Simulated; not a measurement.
# Simulated STM of Pd(100)-(2x1)-Ag surface alloy, part 2 of 3

Aim: Tersoff-Hamann images and vacuum spectra of Pd(100)-(2x1)-Ag surface alloy.

Plane-wave DFT, PBE, built-in PAW (the session's first sound run).

So far, work function, upper face (eV): step 2 (relaxing the slab) 4.84.

## Step 3: Band densities for the images

This step: plane-wave DFT, PBE, built-in PAW; Tersoff-Hamann images.

In the Tersoff-Hamann model the current follows the density of the states between the Fermi level and the bias, at the tip's place. That density is a faint tail, so the mesh is dense, empty bands are added and converged tightly, and narrow windows give the spectrum.

input.yaml reads:

```yaml
crystal:
  lattice:
    - [5.5012907576, 0.0, 0.0]
    - [0.0, 2.7506453788, 0.0]
    - [0.0, 0.0, 23.231]
  atoms:
    - { symbol: Pd, position: [0.25, 0.5, 0.3658904051] }
    - { symbol: Pd, position: [0.75, 0.5, 0.3658904051] }
    - { symbol: Pd, position: [0.0, 0.0, 0.4496147389] }
    - { symbol: Pd, position: [0.5, 0.0, 0.4496147389] }
    - { symbol: Pd, position: [0.2513428469, 0.5, 0.5362569477] }
    - { symbol: Pd, position: [0.7486571531, 0.5, 0.5362569477] }
    - { symbol: Pd, position: [0.0, 0.0, 0.6212434354] }
    - { symbol: Ag, position: [0.5, 0.0, 0.6281479116] }
kpoints:
  mp_grid: { grid: [12, 22, 1] }
hamiltonian:
  xc: pbe
scf:
  occupations: { method: fermi_dirac, width: 0.05 }
  convergence: { dr2_threshold: 1.0e-09 }
  n_extra_bands: 18
efield:
  axis: 3
  dipole_correction: true
  ramp_position: 0.97
  ramp_width: 0.06
output:
  band_densities:
    - { e_range: [-0.1, 0] }
    - { e_range: [-0.5, 0] }
    - { e_range: [-1.0, 0] }
    - { e_range: [0, 0.1] }
    - { e_range: [0, 0.5] }
    - { e_range: [0, 1.0] }
    - { e_range: [-2.0, -1.8] }
    - { e_range: [-1.8, -1.6] }
    - { e_range: [-1.6, -1.4] }
    - { e_range: [-1.4, -1.2] }
    - { e_range: [-1.2, -1.0] }
    - { e_range: [-1.0, -0.8] }
    - { e_range: [-0.8, -0.6] }
    - { e_range: [-0.6, -0.4] }
    - { e_range: [-0.4, -0.2] }
    - { e_range: [-0.2, 0.0] }
    - { e_range: [0.0, 0.2] }
    - { e_range: [0.2, 0.4] }
    - { e_range: [0.4, 0.6] }
    - { e_range: [0.6, 0.8] }
    - { e_range: [0.8, 1.0] }
    - { e_range: [1.0, 1.2] }
    - { e_range: [1.2, 1.4] }
    - { e_range: [1.4, 1.6] }
    - { e_range: [1.6, 1.8] }
    - { e_range: [1.8, 2.0] }
  band_residual_tolerance: 0.0001
  dos: { projected: true, e_range: [-5, 4] }
  write_potential: true
  write_density: true
  volumetric_format: npy
```

On the command line:

```console
> dft run input.yaml --threads 4 --pin off --max-ram 6144MiB --backend cpu --events-out ev --progress --plain --runs-dir out
```

Numbers of over 12 decimals in the logs are rounded to 6 here.

The program printed:

```text
[...]
Crystal: 8 atoms, lattice volume = 351.534 Å³
Basis set: ecut = 420 eV, 6863 PW (Γ)
Bands: 91, of which v1, the nominal top of the filled ones, is band 73 counted from 1 (72 counted from 0)
Symmetry: 4 space group operations
[...]
k-points: 84 of 264
[...]
SCF iter   1: F=—  HF=-56398.051364 eV  |F-HF|=—  |Δ(HF+E_count)|=         —  Δρ=8.71e-3  dr2=1.48e0  ethr=1.77e-3  p=0.022 e·Å  D=1.12e-2 V/Å  ΔV_dip=-0.26 eV  dr2_dipole=2.23e-1  V_vac-E_F(+/−)=4.64/4.91 eV  ⟨swp⟩=8.6  Hψ=35247  notcnv=0  defer=314
[...]
SCF iter  16: F=-56398.009083 eV  HF=-56398.009083 eV  |F-HF|=8.80e-10  |Δ(HF+E_count)|=   1.79e-9  Δρ=2.11e-7  dr2=3.08e-10  ethr=1.00e-12  p=0.022 e·Å  D=1.16e-2 V/Å  ΔV_dip=-0.27 eV  dr2_dipole=1.17e-14  V_vac-E_F(+/−)=4.84/5.11 eV  ⟨swp⟩=4.8  Hψ=14876  notcnv=0
SCF 1 converged in 16 iterations: F = -56398.009083 eV  dr2 = 3.08e-10
[...]
SCF converged after 16 iterations
Free energy (F): -56398.009083 eV
[...]
Internal energy: -56397.866961 eV  (E = F + TS)
E sigma→0 (E₀):  -56397.938022 eV
Entropy (-TS):   -0.142122 eV (-17.765 meV/atom)
Fermi energy:    3.352767 eV
Dipole field:    D = 0.011555 V/Å  (p = 0.022448 e·Å, saw-weighted, corrected)
Work function:   Φ+ = 4.8447 eV   Φ− = 5.1131 eV
[...]
--- Band table (eV; the first three rows and the last of 84) ---
  k-point 0: bands = [... 69 lower, 3.0612, 3.1242, 3.2837, 3.3479, 3.3987, 3.4698, 4.2458, 4.9669, ... 14 higher]
  k-point 1: bands = [... 69 lower, 3.0357, 3.0422, 3.2238, 3.3193, 3.3635, 3.4199, 4.3699, 5.1289, ... 14 higher]
  k-point 2: bands = [... 69 lower, 3.0045, 3.0212, 3.1848, 3.2128, 3.2606, 3.4515, 4.6729, 5.4997, ... 14 higher]
  k-point 83: bands = [... 69 lower, 3.3587, 3.3930, 3.4378, 6.3930, 6.6031, 6.7430, 6.7435, 7.4534, ... 14 higher]
--- Band densities, each state counted as filled ---
  window                                       electrons  max residual (eV)  cut levels
  e_range: [-0.1, 0]                            2.136364             5.5e-6           0
  e_range: [-0.5, 0]                            9.106061             5.5e-6           0
  e_range: [-1, 0]                             18.143939             5.5e-6           0
  e_range: [0, 0.1]                             1.553030             1.5e-5           0
  e_range: [0, 0.5]                             3.409091             4.0e-5           0
  e_range: [0, 1]                               4.378788             4.8e-5           0
  e_range: [-2, -1.8]                           3.007576             3.0e-6           0
  e_range: [-1.8, -1.6]                         3.371212             2.9e-6           0
  e_range: [-1.6, -1.4]                         3.113636             2.8e-6           0
  e_range: [-1.4, -1.2]                         3.098485             2.3e-6           0
  e_range: [-1.2, -1]                           3.469697             2.5e-6           0
  e_range: [-1, -0.8]                           3.598485             2.2e-6           0
  e_range: [-0.8, -0.6]                         3.575758             2.4e-6           0
  e_range: [-0.6, -0.4]                         3.742424             3.0e-6           0
  e_range: [-0.4, -0.2]                         3.257576             3.0e-6           0
  e_range: [-0.2, 0]                            3.969697             5.5e-6           0
  e_range: [0, 0.2]                             2.378788             4.0e-5           0
  e_range: [0.2, 0.4]                           0.613636             3.6e-5           0
  e_range: [0.4, 0.6]                           0.606061             4.5e-5           0
  e_range: [0.6, 0.8]                           0.424242             4.8e-5           0
  e_range: [0.8, 1]                             0.356061             4.6e-5           0
  e_range: [1, 1.2]                             0.590909             4.2e-5           0
  e_range: [1.2, 1.4]                           0.303030             4.3e-5           0
  e_range: [1.4, 1.6]                           0.515152             4.2e-5           0
  e_range: [1.6, 1.8]                           0.560606             3.9e-5           0
  e_range: [1.8, 2]                             0.439394             4.7e-5           0
```

It took 2.4 min on 4 threads of Arm Neoverse V1, shared host; peak memory 2.8 GiB.

In the SCF lines HF is the Harris–Foulkes energy and dr2 the Hartree energy of the density residual, in eV; the loop may stop once dr2 is under the threshold and the program's other checks hold. Hψ counts applications of the Hamiltonian.

This step gave:

| Quantity | Value |
| --- | --- |
| energy at zero smearing | -56397.9380 eV |
| work function, upper face | 4.845 eV |
| work function, lower face | 5.113 eV |
| dipole along the normal | 0.02245 e·Å |
| decay constant at -0.1 V | 1.148 Å⁻¹ |
| decay constant at -0.5 V | 1.191 Å⁻¹ |
| decay constant at -1 V | 1.224 Å⁻¹ |
| decay constant at +0.1 V | 1.143 Å⁻¹ |
| decay constant at +0.5 V | 1.138 Å⁻¹ |
| decay constant at +1 V | 1.108 Å⁻¹ |
| step between the vacuum levels | -0.2684 eV |

Tip height over the top atom over a1 and a2. Constant current at the density 9.010e-06 e/Å^3, sample bias +0.1 V.

Ten even steps from '_' (3.465 Å) to '@' (3.534 Å):
```
%%%%####******##%%@@@@@@%%##******####%%
%%####****++**##%%@@@@@@%%##**++****####
####**++++++++**##%%@@%%##**++++++++**##
****++======++**##%%%%%%##**++======++**
++++==------==++**######**++==------==++
==----::::::--==++**##**++==--::::::----
--::::......::--++******++--::......::::
::....____....--==++++++==--....____....
....________..::==++++++==::..________..
....________..::==++++++==::..________..
....________..::==++++++==::..________..
::....____....--==++++++==--....____....
--::::......::--++******++--::......::::
==----::::::--==++**##**++==--::::::----
++++==------==++**######**++==------==++
****++======++**##%%%%%%##**++======++**
####**++++++++**##%%@@%%##**++++++++**##
%%####****++**##%%@@@@@@%%##**++****####
%%%%####******##%%@@@@@@%%##******####%%
%%%%%%##******##%%@@@@@@%%##******##%%%%
```
Columns: a1 from 0 to 0.95; rows upwards: a2 from 0 to 0.95.

Tip height over the top atom over a1 and a2. Constant current at the density 1.005e-04 e/Å^3, sample bias +1 V.

Values in Å, 12 rows by 16 columns, each cell a mean:
```
3.489 3.488 3.487 3.489 3.501 3.518 3.536 3.550 3.554 3.548 3.533 3.515 3.497 3.489 3.487 3.488
3.485 3.484 3.483 3.485 3.497 3.514 3.532 3.546 3.551 3.544 3.529 3.511 3.493 3.485 3.483 3.484
3.479 3.478 3.477 3.479 3.491 3.508 3.526 3.541 3.545 3.538 3.523 3.505 3.487 3.478 3.477 3.478
3.471 3.470 3.469 3.472 3.484 3.501 3.519 3.533 3.538 3.531 3.516 3.498 3.480 3.471 3.469 3.470
3.466 3.465 3.464 3.467 3.479 3.496 3.514 3.528 3.533 3.526 3.511 3.493 3.474 3.466 3.464 3.465
3.463 3.462 3.461 3.464 3.476 3.494 3.512 3.526 3.531 3.524 3.509 3.491 3.472 3.464 3.461 3.462
3.465 3.463 3.463 3.465 3.478 3.495 3.513 3.527 3.532 3.525 3.510 3.492 3.473 3.465 3.463 3.464
3.469 3.468 3.467 3.470 3.482 3.499 3.517 3.531 3.536 3.529 3.514 3.496 3.477 3.469 3.467 3.468
3.475 3.474 3.473 3.476 3.488 3.505 3.523 3.537 3.542 3.535 3.520 3.502 3.484 3.475 3.473 3.475
3.483 3.482 3.481 3.483 3.495 3.512 3.530 3.544 3.549 3.542 3.527 3.509 3.491 3.482 3.481 3.482
3.487 3.486 3.486 3.488 3.500 3.517 3.535 3.549 3.553 3.547 3.532 3.514 3.495 3.488 3.486 3.487
3.489 3.489 3.488 3.490 3.502 3.519 3.537 3.551 3.555 3.549 3.534 3.516 3.498 3.490 3.488 3.489
```
Columns: a1 from 0 to 0.95; rows upwards: a2 from 0 to 0.95.

Tip height over the top atom over a1 and a2. Constant current at the density 4.386e-05 e/Å^3, sample bias -0.5 V.

Ten even steps from '_' (3.45 Å) to '@' (3.57 Å):
```
@@@@%%##**==------------------==**##%%@@
@@@@%%##++==----::::::::::----==++##%%@@
@@@@%%##++==--::::::::::::::--==++##%%@@
%%%%##**++--::::::::::::::::::--++**##%%
%%%%##**==--::..............::--==**##%%
%%##**++==::..................::==++**##
####**++--::..______________..::--++**##
##****==--::..______________..::--==****
##**++==--..__________________..--==++**
****++==--..__________________..--==++**
##**++==--..__________________..--==++**
##****==--::..______________..::--==****
####**++--::..______________..::--++**##
%%##**++==::..................::==++**##
%%%%##**==--::..............::--==**##%%
%%%%##**++--::::::::::::::::::--++**##%%
@@@@%%##++==--::::::::::::::--==++##%%@@
@@@@%%##++==----::::::::::----==++##%%@@
@@@@%%##**==------------------==**##%%@@
@@@@%%##**==------------------==**##%%@@
```
Columns: a1 from 0 to 0.95; rows upwards: a2 from 0 to 0.95.

Tip height over the top atom over a1 and a2. Constant current at the density 8.259e-05 e/Å^3, sample bias -1 V.

Values in Å, 12 rows by 16 columns, each cell a mean:
```
3.57 3.56 3.54 3.52 3.50 3.49 3.48 3.48 3.48 3.48 3.48 3.49 3.50 3.52 3.54 3.56
3.56 3.55 3.54 3.51 3.49 3.48 3.48 3.48 3.48 3.48 3.48 3.48 3.50 3.52 3.54 3.55
3.55 3.55 3.53 3.51 3.48 3.47 3.47 3.47 3.47 3.47 3.47 3.47 3.49 3.51 3.53 3.55
3.55 3.54 3.52 3.50 3.48 3.46 3.46 3.46 3.46 3.46 3.46 3.46 3.48 3.50 3.52 3.54
3.54 3.53 3.51 3.49 3.47 3.46 3.45 3.46 3.46 3.45 3.45 3.46 3.47 3.50 3.52 3.53
3.54 3.53 3.51 3.49 3.47 3.45 3.45 3.45 3.45 3.45 3.45 3.46 3.47 3.49 3.51 3.53
3.54 3.53 3.51 3.49 3.47 3.46 3.45 3.45 3.45 3.45 3.45 3.46 3.47 3.49 3.52 3.53
3.54 3.54 3.52 3.50 3.47 3.46 3.46 3.46 3.46 3.46 3.46 3.46 3.48 3.50 3.52 3.54
3.55 3.54 3.52 3.50 3.48 3.47 3.47 3.47 3.47 3.47 3.47 3.47 3.49 3.51 3.53 3.54
3.56 3.55 3.53 3.51 3.49 3.48 3.48 3.48 3.48 3.48 3.48 3.48 3.49 3.52 3.54 3.55
3.56 3.56 3.54 3.52 3.49 3.48 3.48 3.48 3.48 3.48 3.48 3.48 3.50 3.52 3.54 3.56
3.57 3.56 3.54 3.52 3.50 3.49 3.48 3.49 3.49 3.48 3.48 3.49 3.50 3.52 3.54 3.56
```
Columns: a1 from 0 to 0.95; rows upwards: a2 from 0 to 0.95.

Density over a1 and a2. Constant height 3.5 Å over the top atom, sample bias +0.5 V.

Values in units of 1e-5 e/Å³, 12 rows by 16 columns, each cell a mean:
```
5.1 5.1 5.0 5.0 5.0 5.2 5.3 5.5 5.5 5.4 5.3 5.1 5.0 5.0 5.0 5.1
5.1 5.0 5.0 5.0 5.0 5.1 5.3 5.4 5.5 5.4 5.3 5.1 5.0 5.0 5.0 5.0
5.0 5.0 4.9 4.9 4.9 5.1 5.2 5.3 5.4 5.3 5.2 5.0 4.9 4.9 4.9 5.0
4.9 4.9 4.8 4.8 4.9 5.0 5.1 5.3 5.3 5.2 5.1 5.0 4.8 4.8 4.8 4.9
4.9 4.8 4.8 4.8 4.8 4.9 5.1 5.2 5.3 5.2 5.1 4.9 4.8 4.8 4.8 4.8
4.8 4.8 4.8 4.7 4.8 4.9 5.0 5.2 5.2 5.2 5.0 4.9 4.8 4.7 4.8 4.8
4.8 4.8 4.8 4.7 4.8 4.9 5.1 5.2 5.2 5.2 5.0 4.9 4.8 4.7 4.8 4.8
4.9 4.9 4.8 4.8 4.8 5.0 5.1 5.2 5.3 5.2 5.1 4.9 4.8 4.8 4.8 4.9
5.0 4.9 4.9 4.9 4.9 5.0 5.2 5.3 5.4 5.3 5.2 5.0 4.9 4.9 4.9 4.9
5.0 5.0 5.0 4.9 5.0 5.1 5.3 5.4 5.4 5.4 5.2 5.1 5.0 4.9 5.0 5.0
5.1 5.1 5.0 5.0 5.0 5.2 5.3 5.5 5.5 5.4 5.3 5.1 5.0 5.0 5.0 5.1
5.1 5.1 5.0 5.0 5.1 5.2 5.3 5.5 5.5 5.5 5.3 5.2 5.0 5.0 5.1 5.1
```
Columns: a1 from 0 to 0.95; rows upwards: a2 from 0 to 0.95.

The local density of states 4 A over the top atom by energy, zero at the Fermi level; values in e/(Å³ eV):

```tsv
energy (eV)	mean over the cell	over Ag (atom 8)	over Pd (atom 7)
-1.90	4.9e-6	6.0e-6	4.3e-6
-1.70	5.6e-6	7.8e-6	4.1e-6
-1.50	5.9e-6	7.8e-6	4.7e-6
-1.30	8.4e-6	1.3e-5	3.9e-6
-1.10	1.6e-5	2.1e-5	1.1e-5
-0.90	2.0e-5	2.2e-5	1.9e-5
-0.70	1.9e-5	1.7e-5	2.4e-5
-0.50	2.8e-5	2.3e-5	3.5e-5
-0.30	1.8e-5	1.8e-5	2.0e-5
-0.10	3.7e-5	3.7e-5	4.0e-5
-0.05	4.4e-5	4.5e-5	4.6e-5
0.05	2.9e-5	3.1e-5	2.9e-5
0.10	2.7e-5	2.7e-5	2.9e-5
0.30	2.3e-5	2.5e-5	2.1e-5
0.50	4.0e-5	4.6e-5	3.8e-5
0.70	3.3e-5	3.8e-5	3.0e-5
0.90	4.4e-5	4.8e-5	4.3e-5
1.10	1.0e-4	1.1e-4	9.6e-5
1.30	1.0e-4	1.1e-4	9.3e-5
1.50	7.1e-5	7.7e-5	6.9e-5
1.70	1.9e-4	2.3e-4	1.7e-4
1.90	1.2e-4	1.3e-4	1.1e-4
```

States from 0 to 0.1 eV. The planar mean of the window's density by height over the top atom:

```tsv
height over the top atom (Å)	planar mean of the window's density (e/Å³)
1.50	6.5e-4
1.75	3.9e-4
2.00	2.3e-4
2.25	1.4e-4
2.50	8.1e-5
2.75	4.7e-5
3.00	2.7e-5
3.25	1.6e-5
3.50	9.0e-6
3.75	5.1e-6
4.00	2.9e-6
4.25	1.6e-6
4.50	9.1e-7
4.75	5.1e-7
5.00	2.8e-7
5.25	1.6e-7
5.50	8.8e-8
5.75	4.9e-8
6.00	2.7e-8
6.25	1.5e-8
6.50	8.5e-9
6.75	4.8e-9
7.00	2.7e-9
```

Projected DOS per atom over height of the atomic layer and energy from the Fermi level. Layers: Pd2 Pd2 Pd2 AgPd from below.

Ten even steps from '_' (0.01 states/eV) to '@' (2.78 states/eV), each cell a mean:
```
________
________
________
________
________
________
________
________
________
++**++--
##%%##++
@@######
@@++##**
%%++**##
@@++****
%%%%%%++
****####
==++++%%
++##++%%
++@@++@@
::%%%%@@
__----**
```
Columns: height of the atomic layer (Å) from 8.5 to 14.5; rows upwards: energy from the Fermi level (eV) from -4.97 to 3.92.

Band density in the ca plane at fractional y = 0.000, with atoms of Pd and Ag within 0.2 Å of it.

Ten steps, logarithmic in the rise over the least value, from '0' (0.00 Å⁻³) to '9' (0.22 Å⁻³), each cell a mean:
```
00000000269996200003688763210000000000000000
00000000257775200002566653100000000000000000
00011110024343100000233332100000000000000000
00011111011111011000011111100000000000000000
00011010134342001000011111000000000000000000
00000000267775200000024311000000000000000000
00000001379996200000035421100000000000000000
00000001369996200000025411100000000000000000
00000000369896200000034421100000000000000000
00011000145554100000012211000000000000000000
00011011012221011000001111000000000000000000
00011111012221011000122221100000000000000000
00011110146564100001355542100000000000000000
00000000269896200002677753100000000000000000
00000000259995200003688763210000000000000000
```
Columns run along c (16.0 Å, from fractional 0.28 to 0.97 of the cell), rows up along a (5.5 Å). Atoms in or near the plane, at fractional coordinates: Pd at (0.45, 0.00), Pd at (0.45, 0.50), Pd at (0.62, 0.00), Ag at (0.63, 0.50).

Band density in the ca plane at fractional y = 0.000, with atoms of Pd and Ag within 0.2 Å of it.

Ten steps, logarithmic in the rise over the least value, from '0' (0.00 Å⁻³) to '9' (0.90 Å⁻³), each cell a mean:
```
00000001379996310013799864210000000000000000
00011100257775200002577753100000000000000000
00111110124442001100244432100000000000000000
00111111011110011110011221100000000000000000
00111110123432001110012111000000000000000000
00011100257774100000024421000000000000000000
00001001368986300000135521100000000000000000
00000001479997300000145522100000000000000000
00011101368885200000035521100000000000000000
00111110135653101100013311000000000000000000
00111111012221011110011111000000000000000000
00111110012221011110123321100000000000000000
00011110145653100101456542100000000000000000
00001000368986200003688863210000000000000000
00000001379996310014799874210000000000000000
```
Columns run along c (16.0 Å, from fractional 0.28 to 0.97 of the cell), rows up along a (5.5 Å). Atoms in or near the plane, at fractional coordinates: Pd at (0.45, 0.00), Pd at (0.45, 0.50), Pd at (0.62, 0.00), Ag at (0.63, 0.50).

Band density in the ca plane at fractional y = 0.000, with atoms of Pd and Ag within 0.2 Å of it.

Ten steps, logarithmic in the rise over the least value, from '0' (0.0 Å⁻³) to '9' (1.8 Å⁻³), each cell a mean:
```
00011101368986310014799874210000000000000000
00111111246764200002577753100000000000000000
00112111123432001101244432100000000000000000
00112211011211011110112221100000000000000000
00112211123432111110012211000000000000000000
00111111246764201100134421100000000000000000
00011101368986310000146532100000000000000000
00001101478987310000246532100000000000000000
00011111257875210000135531100000000000000000
00111111135553111110023311000000000000000000
00112211012221011110011111000000000000000000
00112211012221011110123321100000000000000000
00111111135653101101466542100000000000000000
00011111368875200013689864210000000000000000
00011101479997310014899974210000000000000000
```
Columns run along c (16.0 Å, from fractional 0.28 to 0.97 of the cell), rows up along a (5.5 Å). Atoms in or near the plane, at fractional coordinates: Pd at (0.45, 0.00), Pd at (0.45, 0.50), Pd at (0.62, 0.00), Ag at (0.63, 0.50).

By hand: a state at energy E under a flat barrier decays with κ = 0.512 √(barrier in eV) Å⁻¹. For the window at +0.1 V the mean barrier is 4.84 − (+0.05) = 4.79 eV, so κ = 1.12 Å⁻¹ for states at the zone centre; the fit gives 1.14 Å⁻¹. It is larger, as for states with momentum along the surface, which decay faster.

Over the biases and setpoints the corrugation runs from 0.069 to 0.12 Å.

(Continued in part 3 of 3.)

[Logs are printed without paths, hosts, clocks, repeated set-up lines and the standing remarks that a program may print on its own settings, such as how far it seeks lower states.]

[Hosts, paths, dates, database ids (printed as entryN), source tags and the programs' standing remarks are cut or masked in the printed files.]
